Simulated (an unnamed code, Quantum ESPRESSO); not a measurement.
# 1T-ZnF2, 1 layer: response to a perpendicular field, part 2 of 6

Wanted: polarisability and gap of 1T-ZnF2, 1 layer against a perpendicular field.

Quantum ESPRESSO 7.5; plane-wave DFT, RPBE, GBRV ultrasoft pseudopotentials made under PBE; geometry and cross-check by the unnamed code with PAW datasets.

So far: Starting point; Relaxation with the unnamed code.

## (3) Ground state: no field

The zero-field run is the reference. tefield and dipfield are on already, so that all runs share k-points and boundary.

Level of this step: plane-wave DFT, RPBE, GBRV ultrasoft pseudopotentials made under PBE (Quantum ESPRESSO 7.5). input_dft overrides the functional of the files.

File f0.in:

```
&control
  prefix = 'f0'
  outdir = './out'
  pseudo_dir = './pseudo'
  calculation = 'scf'
  tprnfor = .true.
  tefield = .true.
  dipfield = .true.
/
&system
  ibrav = 0
  nat = 3
  ntyp = 2
  ecutwfc = 40
  ecutrho = 200
  input_dft = 'rpbe'
  occupations = 'smearing'
  smearing = 'fd'
  degauss = 0.004
  edir = 3
  emaxpos = 0.97
  eopreg = 0.04
  eamp = 0.0
/
&electrons
  conv_thr = 1e-09
  mixing_beta = 0.4
  electron_maxstep = 120
  mixing_mode = 'plain'
/
ATOMIC_SPECIES
  F   18.9984  f_pbe_v1.4.uspp.F.UPF
  Zn  65.3800  zn_pbe_v1.uspp.F.UPF
CELL_PARAMETERS angstrom
  3.17604392247572 0.00000000000000 0.00000000000000
  -1.58802196123786 2.75053472039915 0.00000000000000
  0.00000000000000 0.00000000000000 19.07486515440000
ATOMIC_POSITIONS crystal
  F   0.666666666667 0.333333333333 0.448697117197
  Zn  0.000000000000 0.000000000000 0.500000271217
  F   0.333333333333 0.666666666667 0.551302611587
K_POINTS automatic
  12 12 1 0 0 0
```

Command:

```bash
$ OMP_NUM_THREADS=1 mpirun -n 2 pw.x -nk 2 -in f0.in > f0.out
```

Output:

```text
Program PWSCF v.7.5 starts
[citation notice left out]

     Parallel version (MPI & OpenMP), running on       2 processor cores
     Number of MPI processes:                 2
     Threads/MPI process:                     1

     MPI processes distributed on     1 nodes
[...]
Current dimensions of program PWSCF are:
     Max number of different atomic species (ntypx) = 10
     Max number of k-points (npk) =  40000
     Max angular momentum in pseudopotentials (lmaxx) =  4
     Presently no symmetry can be used with electric field

     IMPORTANT: XC functional enforced from input :
     Exchange-correlation= RPBE
                           (   1   4  44   4   0   0   0)
     Any further DFT definition will be discarded
     Please, verify this is what you really want

     K-points division:     npool     =       2
     Subspace diagonalization in iterative solution of the eigenvalue problem:
     a serial algorithm will be used

     G-vector sticks info
     --------------------
     sticks:   dense  smooth     PW     G-vecs:    dense   smooth      PW
     Sum         499     397    139                53821    38329    7543

     Using Slab Decomposition

     bravais-lattice index     =            0
     lattice parameter (alat)  =       6.0019  a.u.
     unit-cell volume          =    1124.5058 (a.u.)^3
     number of atoms/cell      =            3
     number of atomic types    =            2
     number of electrons       =        34.00
     number of Kohn-Sham states=           21
     kinetic-energy cutoff     =      40.0000  Ry
     charge density cutoff     =     200.0000  Ry
     scf convergence threshold =      1.0E-09
     mixing beta               =       0.4000
     number of iterations used =            8  plain     mixing
     Exchange-correlation= RPBE
                           (   1   4  44   4   0   0   0)

     celldm(1)=   6.001853  celldm(2)=   0.000000  celldm(3)=   0.000000
     celldm(4)=   0.000000  celldm(5)=   0.000000  celldm(6)=   0.000000

     crystal axes: (cart. coord. in units of alat)
               a(1) = (   1.000000   0.000000   0.000000 )
               a(2) = (  -0.500000   0.866025   0.000000 )
               a(3) = (   0.000000   0.000000   6.005857 )

     reciprocal axes: (cart. coord. in units 2 pi/alat)
               b(1) = (  1.000000  0.577350 -0.000000 )
               b(2) = (  0.000000  1.154701  0.000000 )
               b(3) = (  0.000000 -0.000000  0.166504 )

     PseudoPot. # 1 for F  read from file:
     ./pseudo/f_pbe_v1.4.uspp.F.UPF
     Pseudo is Ultrasoft, Zval =  7.0
     Generated by new atomic code, or converted to UPF format
     Using radial grid of  799 points,  4 beta functions with:
                l(1) =   0
                l(2) =   0
                l(3) =   1
                l(4) =   1
     Q(r) pseudized with  8 coefficients,  rinner =    0.950   0.950   0.950

     PseudoPot. # 2 for Zn read from file:
     ./pseudo/zn_pbe_v1.uspp.F.UPF
     Pseudo is Ultrasoft, Zval = 20.0
     Generated by new atomic code, or converted to UPF format
     Using radial grid of  943 points,  6 beta functions with:
                l(1) =   0
                l(2) =   0
                l(3) =   1
                l(4) =   1
                l(5) =   2
                l(6) =   2
     Q(r) pseudized with  8 coefficients,  rinner =    1.100   1.100   1.100
                                                       1.100   1.100

     atomic species   valence    mass     pseudopotential
     F                 7.00    18.99840     F ( 1.00)
     Zn               20.00    65.38000     Zn( 1.00)

     No symmetry found

   Cartesian axes

     site n.     atom                  positions (alat units)
         1        F      tau(   1) = (   0.5000000   0.2886751   2.6948107  )
         2        Zn     tau(   2) = (   0.0000000   0.0000000   3.0029301  )
         3        F      tau(   3) = (  -0.0000000   0.5773503   3.3110446  )

     number of k points=    74  Fermi-Dirac smearing, width (Ry)=  0.0040
                       cart. coord. in units 2pi/alat
        k(    1) = (   0.0000000   0.0000000   0.0000000), wk =   0.0138889
        k(    2) = (   0.0000000   0.0962250   0.0000000), wk =   0.0277778
        k(    3) = (   0.0000000   0.1924501   0.0000000), wk =   0.0277778
        k(    4) = (   0.0000000   0.2886751   0.0000000), wk =   0.0277778
        k(    5) = (   0.0000000   0.3849002   0.0000000), wk =   0.0277778
        k(    6) = (   0.0000000   0.4811252   0.0000000), wk =   0.0277778
        k(    7) = (   0.0000000  -0.5773503   0.0000000), wk =   0.0138889
        k(    8) = (   0.0833333   0.0481125   0.0000000), wk =   0.0277778
        k(    9) = (   0.0833333   0.1443376   0.0000000), wk =   0.0277778
        k(   10) = (   0.0833333   0.2405626   0.0000000), wk =   0.0277778
[...]
k(   74) = (  -0.5000000  -0.8660254   0.0000000), wk =   0.0138889

     Dense  grid:    53821 G-vectors     FFT dimensions: (  27,  27, 180)

     Smooth grid:    38329 G-vectors     FFT dimensions: (  25,  25, 150)

     Initial potential from superposition of free atoms

     starting charge      33.9999, renormalised to      34.0000

     negative rho (up, down):  6.770E-04 0.000E+00

     Adding external electric field

     Computed dipole along edir(3) :
        Dipole                0.0000 Ry au,          0.0000 Debye
        Dipole field          0.0000 Ry au,

        Potential amp.       -0.0000 Ry
        Total length         34.6044 bohr

     Starting wfcs are   21 randomized atomic wfcs

     Self-consistent Calculation

     iteration #  1     ecut=    40.00 Ry     beta= 0.40
     Davidson diagonalization with overlap
     ethr =  1.00E-02,  avg # of iterations =  6.4

     negative rho (up, down):  5.583E-04 0.000E+00

     Adding external electric field

     Computed dipole along edir(3) :
        Dipole                0.0001 Ry au,          0.0002 Debye
        Dipole field          0.0000 Ry au,

        Potential amp.       -0.0001 Ry
        Total length         34.6044 bohr

     total energy              =    -559.05469097 Ry
     estimated scf accuracy    <       0.41012739 Ry

     iteration #  2     ecut=    40.00 Ry     beta= 0.40
[...]
negative rho (up, down):  5.460E-04 0.000E+00

[...]
Dipole               -0.0000 Ry au,         -0.0000 Debye
[...]
total energy              =    -559.14930351 Ry
     estimated scf accuracy    <       0.02569285 Ry

     iteration #  3     ecut=    40.00 Ry     beta= 0.40
[...]
negative rho (up, down):  5.774E-04 0.000E+00

[...]
Dipole                0.0000 Ry au,          0.0001 Debye
[...]
total energy              =    -559.15144361 Ry
     estimated scf accuracy    <       0.00519557 Ry

     iteration #  4     ecut=    40.00 Ry     beta= 0.40
[...]
negative rho (up, down):  6.047E-04 0.000E+00

[...]
Dipole                0.0000 Ry au,          0.0000 Debye
[...]
total energy              =    -559.15173519 Ry
     estimated scf accuracy    <       0.00059769 Ry

     iteration #  5     ecut=    40.00 Ry     beta= 0.40
[...]
negative rho (up, down):  6.053E-04 0.000E+00

[...]
Dipole                0.0000 Ry au,          0.0000 Debye
[...]
total energy              =    -559.15179111 Ry
     estimated scf accuracy    <       0.00002029 Ry

     iteration #  6     ecut=    40.00 Ry     beta= 0.40
[...]
negative rho (up, down):  6.072E-04 0.000E+00

[...]
Dipole                0.0000 Ry au,          0.0000 Debye
[...]
total energy              =    -559.15179669 Ry
     estimated scf accuracy    <       0.00000329 Ry

     iteration #  7     ecut=    40.00 Ry     beta= 0.40
[...]
negative rho (up, down):  6.085E-04 0.000E+00

[...]
Dipole                0.0000 Ry au,          0.0000 Debye
[...]
total energy              =    -559.15179768 Ry
     estimated scf accuracy    <       0.00000143 Ry

     iteration #  8     ecut=    40.00 Ry     beta= 0.40
[...]
negative rho (up, down):  6.098E-04 0.000E+00

[...]
Dipole                0.0000 Ry au,          0.0000 Debye
[...]
total energy              =    -559.15179794 Ry
     estimated scf accuracy    <          6.0E-09 Ry

     iteration #  9     ecut=    40.00 Ry     beta= 0.40
[...]
negative rho (up, down):  6.109E-04 0.000E+00

[...]
Dipole                0.0000 Ry au,          0.0000 Debye
[...]
total energy              =    -559.15179795 Ry
     estimated scf accuracy    <          1.1E-09 Ry

     iteration # 10     ecut=    40.00 Ry     beta= 0.40
[...]
negative rho (up, down):  6.126E-04 0.000E+00

[...]
Dipole                0.0000 Ry au,          0.0000 Debye
[...]
End of self-consistent calculation

          k = 0.0000 0.0000 0.0000 (  4765 PWs)   bands (ev):

  -127.9600 -82.2049 -82.1609 -82.1609 -27.1925 -26.4568 -10.4115 -10.4115
   -10.2639  -8.9689  -8.9689  -7.8563  -7.5975  -7.5975  -7.3011  -6.1667
    -6.1667  -1.4795   1.6233   2.3033   3.0424

          k = 0.0000 0.0962 0.0000 (  4753 PWs)   bands (ev):

  -127.9600 -82.2049 -82.1611 -82.1610 -27.1668 -26.4585 -10.4045 -10.3823
   -10.2248  -9.0217  -9.0011  -8.0608  -7.6084  -7.5372  -7.2542  -6.2784
    -6.1844  -1.2395   1.7820   2.4371   3.1958

          k = 0.0000 0.1925 0.0000 (  4785 PWs)   bands (ev):

  -127.9600 -82.2048 -82.1616 -82.1611 -27.0944 -26.4647 -10.3764 -10.3014
   -10.1282  -9.2018  -9.0742  -8.3460  -7.6670  -7.5668  -7.1533  -6.5491
    -6.2189  -0.5990   2.2282   2.8364   3.5654

          k = 0.0000 0.2887 0.0000 (  4796 PWs)   bands (ev):

  -127.9600 -82.2048 -82.1622 -82.1613 -26.9890 -26.4782 -10.3376 -10.1922
   -10.0568  -9.4129  -9.1317  -8.4921  -7.8154  -7.7749  -7.1795  -6.7132
    -6.2356   0.2737   2.9020   3.4924   4.1736

          k = 0.0000 0.3849 0.0000 (  4772 PWs)   bands (ev):

  -127.9599 -82.2047 -82.1629 -82.1614 -26.8707 -26.5029 -10.4555 -10.0954
    -9.9703  -9.3922  -9.1084  -8.5225  -8.1747  -8.0563  -7.3896  -6.6297
    -6.2249   1.2081   3.7195   4.3756   4.9749

          k = 0.0000 0.4811 0.0000 (  4802 PWs)   bands (ev):

  -127.9599 -82.2046 -82.1634 -82.1616 -26.7639 -26.5401 -10.6718 -10.0440
    -9.7177  -9.2903  -8.9704  -8.6472  -8.4736  -8.3443  -7.5814  -6.5310
    -6.2052   2.0182   4.3247   5.2876   5.7695

[...]
the Fermi energy is    -2.9864 ev

!    total energy              =    -559.15179796 Ry
     estimated scf accuracy    <          1.9E-10 Ry
     smearing contrib. (-TS)   =      -0.00000000 Ry
     internal energy E=F+TS    =    -559.15179796 Ry

     The total energy is F=E-TS. E is the sum of the following terms:
     one-electron contribution =   -2518.96036053 Ry
     hartree contribution      =    1261.00987905 Ry
     xc contribution           =     -61.29677555 Ry
     ewald contribution        =     760.09545907 Ry
     electric field correction =       0.00000000 Ry

     convergence has been achieved in  10 iterations

     Forces acting on atoms (cartesian axes, Ry/au):

     atom    1 type  1   force =     0.00000002    0.00000008   -0.01018011
     atom    2 type  2   force =     0.00000010    0.00000003   -0.00000685
     atom    3 type  1   force =    -0.00000012   -0.00000011    0.01018696

     Total force =     0.014402     Total SCF correction =     0.000011

[...]
=------------------------------------------------------------------------------=
   JOB DONE.
=------------------------------------------------------------------------------=
[...]
```

Numbers from this step:

```
free energy                          : -7607.6478 eV
Fermi energy                         : -2.986 eV
dipole along the normal              : 0 e·Å
valence top, on the run's zero       : -6.167 eV
conduction bottom, on the run's zero : -1.479 eV
gap by band count                    : 4.687 eV
```

The run needed 10 iterations to bring the estimated error under 1e-09 Ry; the largest force on any atom, held or free, is 0.26 eV/Å.

## (4) Electrostatic potential

plot_num = 11 writes the bare and Hartree potential. It leaves out exchange and correlation, which fade slowly, so it flattens close to the surface.

File f0.pot.in:

```
&inputpp
  prefix = 'f0'
  outdir = './out'
  filplot = 'f0.pot.dat'
  plot_num = 11
/
```

Command:

```bash
$ OMP_NUM_THREADS=1 mpirun -n 2 pp.x -in f0.pot.in > f0.pot.out
```

Read from the output:

- slope of the potential above: 1.04e-5 eV/Å
- upper vacuum line continued to the top atoms, over the valence top: 8.960 eV
- slope of the potential below: -4.08e-6 eV/Å
- lower vacuum line continued to the bottom atoms, over the valence top: 8.960 eV
- vacuum level at the upper face over the valence top of the mesh: 8.960 eV
- vacuum level at the lower face over the valence top of the mesh: 8.960 eV

The vacuum is flat to 0.1 meV/Å, so its level is well defined. Inside the slab the curve depends on the local part of the pseudopotentials; only the vacuum level has a meaning of its own.

(Part 2 of 6 ends here.)

[Logs are printed without paths, hosts, clocks, repeated set-up lines and the standing remarks that a program may print on its own settings, such as how far it seeks lower states.]

[Hosts, paths, dates, database ids (printed as entryN), source tags and the programs' standing remarks are cut or masked in the printed files.]

[Maps of the electrostatic potential energy from the unnamed code leave out the sawtooth potential of an applied field or a dipole correction, so their vacuum need not be flat; planar profiles and work functions include it.]
